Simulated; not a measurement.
# The 1T-SnS2 bilayer (AA) between two gates, part 2 of 4

How does the 1T-SnS2 bilayer (AA) take up charge from its gate?

Plane-wave DFT, PBEsol-D3(BJ), built-in PAW.

So far. Step 2 (Relaxation): The lattice constant a goes from 3.700 to 3.622 Å.

## 3. Gated layer, added electrons 0, start network

The slab is cut off from its images along the normal. A charged sheet stands for each gate, the layer takes the opposite charge, and a barrier ahead of the sheet keeps electrons from leaking to it. The uncharged case sets the zero; a dense mesh is needed because few carriers fill a small part of the zone.

The cell differs from the one that the last finished run ended in (c 44.230 → 45.136 Å).

The input, input.yaml:

```yaml
crystal:
  lattice:
    - [3.622248657, 0.0, 0.0]
    - [-1.8111243285, 3.1369593558, 0.0]
    - [0.0, 0.0, 45.1359155681]
  atoms:
    - { symbol: S, position: [0.6666666667, 0.3333333333, 0.4054420913] }
    - { symbol: Sn, position: [0.0, 0.0, 0.4381963111] }
    - { symbol: S, position: [0.3333333333, 0.6666666667, 0.4709293043] }
    - { symbol: S, position: [0.6666666667, 0.3333333333, 0.5290706957] }
    - { symbol: Sn, position: [0.0, 0.0, 0.5618036889] }
    - { symbol: S, position: [0.3333333333, 0.6666666667, 0.5945579087] }
  periodic: [true, true, false]
  symmetry: { detect: true }
kpoints:
  mp_grid: { grid: [48, 48, 1] }
  band_path:
    path: [[0, 0, 0], [0.5, 0, 0], [0.33333333, 0.33333333, 0], [0, 0, 0]]
    npoints: 16
hamiltonian:
  xc: pbesol
  dispersion: d3bj
scf:
  occupations: { method: fermi_dirac, width: 0.02585 }
  convergence: { dr2_threshold: 1.0e-10 }
output:
  forces: true
  eigenvalues: true
  dos: { projected: true, e_range: [-3, 3], de: 0.01 }
  write_potential: true
  write_density: true
  volumetric_format: npy
  elf: true
external_charges:
  - { charge: 0, barrier: 10, axis: 3, height: 31.336, sigma: 0.25 }
  - { charge: 0, barrier: 10, axis: 3, height: 13.8, sigma: 0.25 }
```

The run is started by

```sh
dft run input.yaml --threads 4 --pin off --max-ram 12288MiB --backend cpu --events-out ev --progress --plain --runs-dir out
```

Numbers of over 12 decimals in the logs are rounded to 6 here.

Output:

```text
[...]
Crystal: 6 atoms, lattice volume = 512.872 Å³
Basis set: ecut = 420 eV, 9871 PW (Γ), exchange–correlation on 50×50×640 points (8 copies of the dense FFT grid, shifted against one another)
Bands: 32, of which v1, the nominal top of the filled ones, is band 26 counted from 1 (25 counted from 0)
Symmetry: 12 space group operations
[...]
k-points: 217 of 2304
[...]
SCF iter   1: F=—  HF=-15443.060804 eV  |F-HF|=—  |Δ(HF+E_count)|=         —  Δρ=2.68e-3  dr2=6.76e-2  ethr=1.77e-3  ⟨swp⟩=19.3  Hψ=67547  notcnv=0
[...]
SCF iter  12: F=-15443.046264 eV  HF=-15443.046264 eV  |F-HF|=2.73e-11  |Δ(HF+E_count)|=  3.04e-10  Δρ=5.01e-8  dr2=2.15e-11  ethr=1.00e-12  ⟨swp⟩=24.2  Hψ=67984  notcnv=0
SCF 1 converged in 12 iterations: F = -15443.046264 eV  dr2 = 2.15e-11
[...]
NSCF: frozen V_eff on 49 k-points
[...]
SCF converged after 12 iterations
Free energy (F): -15443.046264 eV
[...]
Internal energy: -15443.046264 eV  (E = F + TS)
E sigma→0 (E₀):  -15443.046264 eV
Fermi energy:    -5.884157 eV
[...]
--- Forces (eV/Å), atoms and charges each counted from 1 ---
  atom   1  S     -0.00000000    -0.00000000     0.00120300
  atom   2  Sn    -0.00000000     0.00000000     0.00009388
  atom   3  S      0.00000000     0.00000000    -0.00045285
  atom   4  S     -0.00000000    -0.00000000     0.00045285
  atom   5  Sn     0.00000000    -0.00000000    -0.00009388
  atom   6  S     -0.00000000     0.00000000    -0.00120300
  external charge   1     0.00000000     0.00000000     0.00019399
  external charge   2     0.00000000     0.00000000    -0.00019405
  max |Σ_I F_I| component, the external charges' with the atoms': 6.23e-8 eV/Å
--- Band table (eV; the first three rows and the last of 217) ---
  k-point 0: bands = [... 22 lower, -6.8804, -6.8804, -6.7629, -6.7629, -4.3930, -3.6211, -2.9743, -2.9119, ... 2 higher]
  k-point 1: bands = [... 22 lower, -6.9017, -6.8739, -6.7825, -6.7549, -4.3605, -3.6119, -2.9446, -2.8794, ... 2 higher]
  k-point 2: bands = [... 22 lower, -6.9332, -6.8584, -6.8375, -6.7351, -4.2700, -3.5891, -2.8586, -2.7872, ... 2 higher]
  k-point 216: bands = [... 22 lower, -7.8938, -7.8938, -7.0743, -7.0743, -4.4902, -3.6877, -1.0626, -1.0626, ... 2 higher]
```

The job ended after 3.1 min (4 threads of Arm Neoverse V1, shared host; peak memory 2.9 GiB).

In the SCF lines HF is the Harris–Foulkes energy and dr2 the Hartree energy of the density residual, in eV; the loop may stop once dr2 is under the threshold and the program's other checks hold. Hψ counts applications of the Hamiltonian.

This step gave:

```yaml
gap_on_the_k_mesh: 1.436 eV
gap_along_the_path: 1.436 eV
smallest_direct_gap_along_the_path: 1.687 eV
gap_the_smaller_of_path_and_mesh: 1.436 eV
potential_beyond_the_upper_barrier_and_gate_less_the_barrier_from_the_fermi_level: 5.884 eV
```

Running mean over a fixed 2.7 Å (it still follows the layers) of the planar mean; beyond a gate it holds the 10 eV model barrier. Table of electron's electrostatic potential energy less the Fermi level by z:

```tsv
z (Å)	electron's electrostatic potential energy less the Fermi level (eV)
4	15.9
5	15.9
6	15.9
7	15.9
8	15.9
9	15.9
10	15.9
11	15.9
12	15.9
13	13.9
14	10.1
15	6.57
16	5.64
17	2.88
18	-1.30
19	-3.94
20	-4.47
21	-2.95
22	-0.400
23	-0.216
24	-2.64
25	-4.42
26	-4.16
27	-1.76
28	2.30
29	5.51
30	6.26
31	9.63
32	13.4
33	15.8
34	15.9
35	15.9
36	15.9
37	15.9
38	15.9
39	15.9
40	15.9
41	15.9
```

The density of states has structure finer than the step of the table below, so its rows give means over 0.2 eV, whole bins alone (the curve runs from -3 to 2.68 eV). Peaks (eV: height): -2.74: 13.1, -1.74: 10.2, -1.36: 16.2, -1.09: 17.5, -0.80: 7.24, 2.07: 6.06, 2.34: 7.05.

Density of states against energy, zero at the Fermi level of the run, which the smearing sets inside the gap; means over each step:

energy (eV), density of states (states/eV a cell) and a bar:
```
     -2.8        5.0 ################
     -2.6        3.0 ##########
     -2.4        3.2 ##########
     -2.2        3.8 ############
     -2.0        3.3 ###########
     -1.8        7.4 ########################
     -1.6        4.1 #############
     -1.4        6.7 ######################
     -1.2        9.3 ##############################
     -1.0        7.3 ########################
     -0.8        4.2 ##############
     -0.6        0.0 
     -0.4        0.0 
     -0.2        0.0 
      0.0        0.0 
      0.2        0.0 
      0.4        0.0 
      0.6        0.0 
      0.8        0.7 ##
      1.0        1.5 #####
      1.2        1.7 ######
      1.4        3.1 ##########
      1.6        2.8 #########
      1.8        2.5 ########
      2.0        3.6 ############
      2.2        2.5 ########
      2.4        1.4 ####
```

Projected DOS per atom over height of the atomic layer and energy from the Fermi level. Layers: S Sn S S Sn S from below.

Ten even steps from '0' (0.00 states/eV) to '9' (2.17 states/eV), each cell a mean:
```
000000
111111
232232
121121
222222
111111
010010
000000
000000
000000
000000
000000
000000
405504
909909
809908
403304
805508
403304
302203
313313
313313
```
Columns: height of the atomic layer (Å) from 18.3 to 26.8 (not evenly spaced); rows upwards: energy from the Fermi level (eV) from -2.98 to 2.67.

Electronic bands along the path, in eV, zero at the Fermi level of the run, which the smearing sets inside the gap:

```tsv
point	band 23	band 24	band 25	band 26	band 27	band 28	band 29	band 30
Γ	-1.00	-1.00	-0.88	-0.88	1.49	2.26	2.91	2.97
halfway	-1.82	-1.07	-0.96	-0.82	1.54	2.00	4.01	4.23
M	-1.69	-1.36	-1.31	-0.99	0.69	0.90	3.74	3.83
halfway	-1.91	-1.79	-1.37	-1.10	1.42	1.62	4.59	4.89
K	-2.01	-2.01	-1.19	-1.19	1.39	2.20	4.82	4.82
halfway	-1.87	-1.71	-1.32	-0.79	2.09	2.09	4.66	4.78
Γ	-1.00	-1.00	-0.88	-0.88	1.49	2.26	2.91	2.97
```

ELF in the ca plane at fractional y = 0.000, with atoms of Sn within 0.2 Å of it. It is the smooth field of the valence electrons, not physical close to the nuclei.

Values, 5 rows by 16 columns, each cell a mean:
```
0.00 0.00 0.00 0.00 0.00 0.01 0.06 0.21 0.16 0.19 0.18 0.03 0.10 0.24 0.11 0.24
0.00 0.00 0.00 0.00 0.00 0.08 0.43 0.59 0.30 0.36 0.58 0.16 0.46 0.50 0.24 0.51
0.00 0.00 0.00 0.00 0.01 0.15 0.64 0.72 0.32 0.41 0.72 0.24 0.61 0.61 0.21 0.62
0.00 0.00 0.00 0.00 0.00 0.05 0.31 0.48 0.28 0.32 0.47 0.12 0.35 0.42 0.24 0.42
0.00 0.00 0.00 0.00 0.00 0.00 0.03 0.17 0.12 0.16 0.13 0.02 0.06 0.22 0.05 0.22
```
Columns run along c (16.0 Å, from fractional 0.24 to 0.60 of the cell), rows up along a (3.6 Å). Atoms in or near the plane, at fractional coordinates: Sn at (0.44, 0.00), Sn at (0.56, 0.00).

Electrostatic potential energy in the ca plane at fractional y = 0.000, with atoms of Sn within 0.2 Å of it. With pseudopotentials it is smooth inside the atoms' cores, unlike the true potential.

Ten even steps from '0' (-23 eV) to '9' (10 eV), each cell a mean:
```
99999999776666666666520797025666666530498214
99999999776666666666541010145666666542010035
99999999776666666665554222455566666554322345
99999999776666666655445555544556665445555554
99999999776666666654445555544456665445555554
99999999776666666665555444555566665555444455
99999999776666666666542000245666666553100245
99999999776666666666530363035666666541154024
99999999776666666666520998025666666530699304
```
Columns run along c (16.0 Å, from fractional 0.24 to 0.60 of the cell; values clipped at the 3rd and 97th percentile), rows up along a (3.6 Å). Atoms in or near the plane, at fractional coordinates: Sn at (0.44, 0.00), Sn at (0.56, 0.00).

Valence density in the ca plane at fractional y = 0.000, with atoms of Sn within 0.2 Å of it. It is the smooth field of the valence electrons, not physical close to the nuclei.

Ten steps, logarithmic in the rise over the least value, from '0' (0 e/Å³) to '9' (14 e/Å³), each cell a mean:
```
00000000000000000000125898521000000124798631
00000000000000000001123565321100000122465421
00000000000000000011222222222110011222222222
00000000000000000012222111222211012222111222
00000000000000000012222111222211112222111222
00000000000000000012222222222210011222222222
00000000000000000001122343221100001122343322
00000000000000000000124676421000000113677521
00000000000000000000125898521000000124799731
```
Columns run along c (16.0 Å, from fractional 0.24 to 0.60 of the cell), rows up along a (3.6 Å). Atoms in or near the plane, at fractional coordinates: Sn at (0.44, 0.00), Sn at (0.56, 0.00).

The gap, the smaller of path and mesh, is 1.436 eV.

## 4. Gated layer, added electrons 1×10¹³ per cm², start atoms

input.yaml, the sections that differ from step 3:

```yaml
total_charge: -0.011362
kpoints:
  mp_grid: { grid: [48, 48, 1] }
output:
  forces: true
  eigenvalues: true
  write_potential: true
  write_density: true
  volumetric_format: npy
external_charges:
  - { charge: 0, barrier: 10, axis: 3, height: 31.336, sigma: 0.25 }
  - { charge: 0.005681, axis: 3, height: 32.836, sigma: 0.5 }
  - { charge: 0, barrier: 10, axis: 3, height: 13.8, sigma: 0.25 }
  - { charge: 0.005681, axis: 3, height: 12.3, sigma: 0.5 }
# crystal, hamiltonian, scf: as in step 3
```

Output:

```text
[...]
Crystal: 6 atoms, lattice volume = 512.872 Å³
Basis set: ecut = 420 eV, 9871 PW (Γ), exchange–correlation on 50×50×640 points (8 copies of the dense FFT grid, shifted against one another)
Bands: 33, of which v1, the nominal top of the filled ones, is band 26 counted from 1 (25 counted from 0)
Symmetry: 12 space group operations
[...]
k-points: 217 of 2304
[...]
SCF iter   1: F=—  HF=-15444.004045 eV  |F-HF|=—  |Δ(HF+E_count)|=         —  Δρ=2.03e-2  dr2=2.87e0  ethr=3.10e-3  ⟨swp⟩=18.7  Hψ=67122  notcnv=0  defer=2
[...]
SCF iter  12: F=-15443.103200 eV  HF=-15443.103200 eV  |F-HF|=1.09e-11  |Δ(HF+E_count)|=  8.00e-11  Δρ=3.53e-8  dr2=8.74e-12  ethr=1.00e-12  ⟨swp⟩=25.2  Hψ=68723  notcnv=0
SCF 1 converged in 12 iterations: F = -15443.103200 eV  dr2 = 8.74e-12
[...]
SCF converged after 12 iterations
Free energy (F): -15443.103200 eV
[...]
Internal energy: -15443.102470 eV  (E = F + TS)
E sigma→0 (E₀):  -15443.102835 eV
Entropy (-TS):   -0.000730 eV (-0.122 meV/atom)
Fermi energy:    -4.741834 eV
[...]
--- Forces (eV/Å), atoms and charges each counted from 1 ---
  atom   1  S      0.00000000    -0.00000000    -0.01354211
  atom   2  Sn    -0.00000000     0.00000000     0.01629002
  atom   3  S      0.00000000     0.00000000    -0.00367616
  atom   4  S      0.00000000    -0.00000000     0.00367616
  atom   5  Sn     0.00000000    -0.00000000    -0.01629002
  atom   6  S      0.00000000     0.00000000     0.01354211
  external charge   1     0.00000000     0.00000000     0.00021563
  external charge   2     0.00000000     0.00000000    -0.00025695
  external charge   3     0.00000000     0.00000000    -0.00021570
  external charge   4     0.00000000     0.00000000     0.00025695
  max |Σ_I F_I| component, the external charges' with the atoms': 6.85e-8 eV/Å
--- Band table (eV; the first three rows and the last of 217) ---
  k-point 0: bands = [... 22 lower, -6.4270, -6.4270, -6.3074, -6.3074, -3.9436, -3.1704, -2.5181, -2.4573, ... 3 higher]
  k-point 1: bands = [... 22 lower, -6.4482, -6.4205, -6.3271, -6.2995, -3.9110, -3.1611, -2.4885, -2.4248, ... 3 higher]
  k-point 2: bands = [... 22 lower, -6.4805, -6.4047, -6.3827, -6.2797, -3.8202, -3.1379, -2.4026, -2.3325, ... 3 higher]
  k-point 216: bands = [... 22 lower, -7.4428, -7.4428, -6.6227, -6.6227, -4.0370, -3.2356, -0.6130, -0.6130, ... 3 higher]
```

The job ended after 3 min (4 threads; peak memory 3 GiB).

Numbers from this step:

```yaml
energy_at_zero_smearing: -15443.1028 eV
potential_beyond_the_upper_barrier_and_gate_less_the_barrier_from_the_fermi_level: 4.742 eV
```

Against the uncharged case this takes +1.14 V.

## 5. Gated layer, added electrons -1×10¹³ per cm², start atoms

input.yaml: that of step 4 with these lines changed.

```diff
@@ -14,3 +14,3 @@
   symmetry: { detect: true }
-total_charge: -0.011362
+total_charge: 0.011362
 kpoints:
@@ -31,4 +31,4 @@
   - { charge: 0, barrier: 10, axis: 3, height: 31.336, sigma: 0.25 }
-  - { charge: 0.005681, axis: 3, height: 32.836, sigma: 0.5 }
+  - { charge: -0.005681, axis: 3, height: 32.836, sigma: 0.5 }
   - { charge: 0, barrier: 10, axis: 3, height: 13.8, sigma: 0.25 }
-  - { charge: 0.005681, axis: 3, height: 12.3, sigma: 0.5 }
+  - { charge: -0.005681, axis: 3, height: 12.3, sigma: 0.5 }
```

Output:

```text
[...]
Crystal: 6 atoms, lattice volume = 512.872 Å³
Basis set: ecut = 420 eV, 9871 PW (Γ), exchange–correlation on 50×50×640 points (8 copies of the dense FFT grid, shifted against one another)
Bands: 32, of which v1, the nominal top of the filled ones, is band 26 counted from 1 (25 counted from 0)
Symmetry: 12 space group operations
[...]
k-points: 217 of 2304
[...]
--- Band table (eV; the first three rows and the last of 217) ---
  k-point 0: bands = [... 22 lower, -7.3360, -7.3360, -7.2207, -7.2207, -4.8445, -4.0744, -3.4321, -3.3677, ... 2 higher]
  k-point 1: bands = [... 22 lower, -7.3574, -7.3296, -7.2403, -7.2128, -4.8121, -4.0653, -3.4023, -3.3353, ... 2 higher]
  k-point 2: bands = [... 22 lower, -7.3886, -7.3143, -7.2948, -7.1929, -4.7219, -4.0429, -3.3161, -3.2431, ... 2 higher]
  k-point 216: bands = [... 22 lower, -8.3478, -8.3478, -7.5290, -7.5290, -4.9452, -4.1415, -1.5142, -1.5142, ... 2 higher]
[key lines of the parts left out:]
SCF converged after 11 iterations
Free energy (F): -15442.969510 eV
Fermi energy:    -7.022868 eV
```

Wall time 2.9 min (4 threads); peak memory 2.9 GiB; 11 min of CPU time.

Against the uncharged case this takes -1.14 V.

## 6. Gated layer, added electrons 3×10¹³ per cm², start atoms

input.yaml: that of step 5 with these lines changed.

```diff
@@ -14,3 +14,3 @@
   symmetry: { detect: true }
-total_charge: 0.011362
+total_charge: -0.034088
 kpoints:
@@ -31,4 +31,4 @@
   - { charge: 0, barrier: 10, axis: 3, height: 31.336, sigma: 0.25 }
-  - { charge: -0.005681, axis: 3, height: 32.836, sigma: 0.5 }
+  - { charge: 0.017044, axis: 3, height: 32.836, sigma: 0.5 }
   - { charge: 0, barrier: 10, axis: 3, height: 13.8, sigma: 0.25 }
-  - { charge: -0.005681, axis: 3, height: 12.3, sigma: 0.5 }
+  - { charge: 0.017044, axis: 3, height: 12.3, sigma: 0.5 }
```

Output:

```text
[...]
Crystal: 6 atoms, lattice volume = 512.872 Å³
Basis set: ecut = 420 eV, 9871 PW (Γ), exchange–correlation on 50×50×640 points (8 copies of the dense FFT grid, shifted against one another)
Bands: 33, of which v1, the nominal top of the filled ones, is band 26 counted from 1 (25 counted from 0)
Symmetry: 12 space group operations
[...]
k-points: 217 of 2304
[...]
--- Band table (eV; the first three rows and the last of 217) ---
  k-point 0: bands = [... 22 lower, -5.5227, -5.5227, -5.3990, -5.3990, -3.0482, -2.2723, -1.6083, -1.5508, ... 3 higher]
  k-point 1: bands = [... 22 lower, -5.5435, -5.5159, -5.4189, -5.3911, -3.0154, -2.2627, -1.5788, -1.5183, ... 3 higher]
  k-point 2: bands = [... 22 lower, -5.5775, -5.4999, -5.4755, -5.3714, -2.9240, -2.2387, -1.4934, -1.4259, ... 3 higher]
  k-point 216: bands = [... 22 lower, -6.5434, -6.5434, -5.7220, -5.7220, -3.1334, -2.3340, 0.2831, 0.2831, ... 3 higher]
[key lines of the parts left out:]
SCF converged after 11 iterations
Free energy (F): -15443.201261 eV
Fermi energy:    -3.791223 eV
```

It took 2.9 min on 4 threads; peak memory 3 GiB.

Against the uncharged case this takes +2.09 V.

## 7. Gated layer, added electrons -3×10¹³ per cm², start atoms

input.yaml: that of step 6 with these lines changed.

```diff
@@ -14,3 +14,3 @@
   symmetry: { detect: true }
-total_charge: -0.034088
+total_charge: 0.034088
 kpoints:
@@ -31,4 +31,4 @@
   - { charge: 0, barrier: 10, axis: 3, height: 31.336, sigma: 0.25 }
-  - { charge: 0.017044, axis: 3, height: 32.836, sigma: 0.5 }
+  - { charge: -0.017044, axis: 3, height: 32.836, sigma: 0.5 }
   - { charge: 0, barrier: 10, axis: 3, height: 13.8, sigma: 0.25 }
-  - { charge: 0.017044, axis: 3, height: 12.3, sigma: 0.5 }
+  - { charge: -0.017044, axis: 3, height: 12.3, sigma: 0.5 }
```

Output:

```text
[...]
Crystal: 6 atoms, lattice volume = 512.872 Å³
Basis set: ecut = 420 eV, 9871 PW (Γ), exchange–correlation on 50×50×640 points (8 copies of the dense FFT grid, shifted against one another)
Bands: 32, of which v1, the nominal top of the filled ones, is band 26 counted from 1 (25 counted from 0)
Symmetry: 12 space group operations
[...]
k-points: 217 of 2304
[...]
--- Band table (eV; the first three rows and the last of 217) ---
  k-point 0: bands = [... 22 lower, -8.2494, -8.2494, -8.1386, -8.1386, -5.7505, -4.9838, -4.3500, -4.2818, ... 2 higher]
  k-point 1: bands = [... 22 lower, -8.2711, -8.2432, -8.1580, -8.1306, -5.7183, -4.9750, -4.3201, -4.2494, ... 2 higher]
  k-point 2: bands = [... 22 lower, -8.3015, -8.2283, -8.2114, -8.1107, -5.6287, -4.9533, -4.2335, -4.1574, ... 2 higher]
  k-point 216: bands = [... 22 lower, -9.2582, -9.2582, -8.4405, -8.4405, -5.8575, -5.0516, -2.4202, -2.4202, ... 2 higher]
[key lines of the parts left out:]
SCF converged after 11 iterations
Free energy (F): -15442.800266 eV
Fermi energy:    -7.968927 eV
```

Elapsed: 2.9 min, on 4 threads; peak memory 2.9 GiB.

Against the uncharged case this takes -2.08 V.

## 8. Gated layer, added electrons 10×10¹³ per cm²

input.yaml, the sections that differ from step 7:

```yaml
total_charge: -0.113628
kpoints:
  mp_grid: { grid: [48, 48, 1] }
  band_path:
    path: [[0, 0, 0], [0.5, 0, 0], [0.33333333, 0.33333333, 0], [0, 0, 0]]
    npoints: 16
output:
  forces: true
  eigenvalues: true
  dos: { projected: true, e_range: [-3, 3], de: 0.01 }
  write_potential: true
  write_density: true
  volumetric_format: npy
  elf: true
external_charges:
  - { charge: 0, barrier: 10, axis: 3, height: 31.336, sigma: 0.25 }
  - { charge: 0.056814, axis: 3, height: 32.836, sigma: 0.5 }
  - { charge: 0, barrier: 10, axis: 3, height: 13.8, sigma: 0.25 }
  - { charge: 0.056814, axis: 3, height: 12.3, sigma: 0.5 }
# crystal, hamiltonian, scf: as in step 7
```

Output:

```text
[...]
Crystal: 6 atoms, lattice volume = 512.872 Å³
Basis set: ecut = 420 eV, 9871 PW (Γ), exchange–correlation on 50×50×640 points (8 copies of the dense FFT grid, shifted against one another)
Bands: 33, of which v1, the nominal top of the filled ones, is band 26 counted from 1 (25 counted from 0)
Symmetry: 12 space group operations
[...]
k-points: 217 of 2304
[...]
--- Band table (eV; the first three rows and the last of 217) ---
  k-point 0: bands = [... 22 lower, -2.3879, -2.3879, -2.2502, -2.2502, 0.0449, 0.8287, 1.5435, 1.5892, ... 3 higher]
  k-point 1: bands = [... 22 lower, -2.4078, -2.3808, -2.2709, -2.2427, 0.0785, 0.8393, 1.5725, 1.6219, ... 3 higher]
  k-point 2: bands = [... 22 lower, -2.4453, -2.3640, -2.3310, -2.2236, 0.1719, 0.8663, 1.6567, 1.7147, ... 3 higher]
  k-point 216: bands = [... 22 lower, -3.4281, -3.4281, -2.6011, -2.6011, -0.0040, 0.7877, 3.3822, 3.3822, ... 3 higher]
[key lines of the parts left out:]
SCF converged after 12 iterations
Free energy (F): -15443.386668 eV
Fermi energy:    -0.552296 eV
```

Run time: 3.3 min. Hardware: 4 threads; peak memory 3 GiB.

Running mean over a fixed 2.7 Å (it still follows the layers) of the planar mean; beyond a gate it holds the 10 eV model barrier. Electron's electrostatic potential energy less the Fermi level against z:

```tsv
z (Å)	electron's electrostatic potential energy less the Fermi level (eV)
4	10.6
5	10.6
6	10.6
7	10.6
8	10.6
9	10.6
10	10.6
11	10.6
12	10.8
13	9.28
14	6.35
15	3.68
16	3.60
17	1.53
18	-2.27
19	-4.77
20	-5.28
21	-3.74
22	-1.18
23	-0.999
24	-3.42
25	-5.22
26	-4.99
27	-2.71
28	1.01
29	3.58
30	3.48
31	5.96
32	8.87
33	10.8
34	10.6
35	10.6
36	10.6
37	10.6
38	10.6
39	10.6
40	10.6
41	10.6
```

Against the uncharged case this takes +5.33 V.

(Part 2 of 4 ends here.)

[Logs are printed without paths, hosts, clocks, repeated set-up lines and the standing remarks that a program may print on its own settings, such as how far it seeks lower states.]

[Hosts, paths, dates, database ids (printed as entryN), source tags and the programs' standing remarks are cut or masked in the printed files.]

[Maps of the electrostatic potential energy from the program leave out the sawtooth potential of an applied field or a dipole correction, so their vacuum need not be flat; planar profiles and work functions include it.]

[The density of states shown here was stored with 400 of the rows of the run's finer table, so its peaks can read low, often by over a quarter, or be missed, and its means over a window can be off by a tenth or more.]
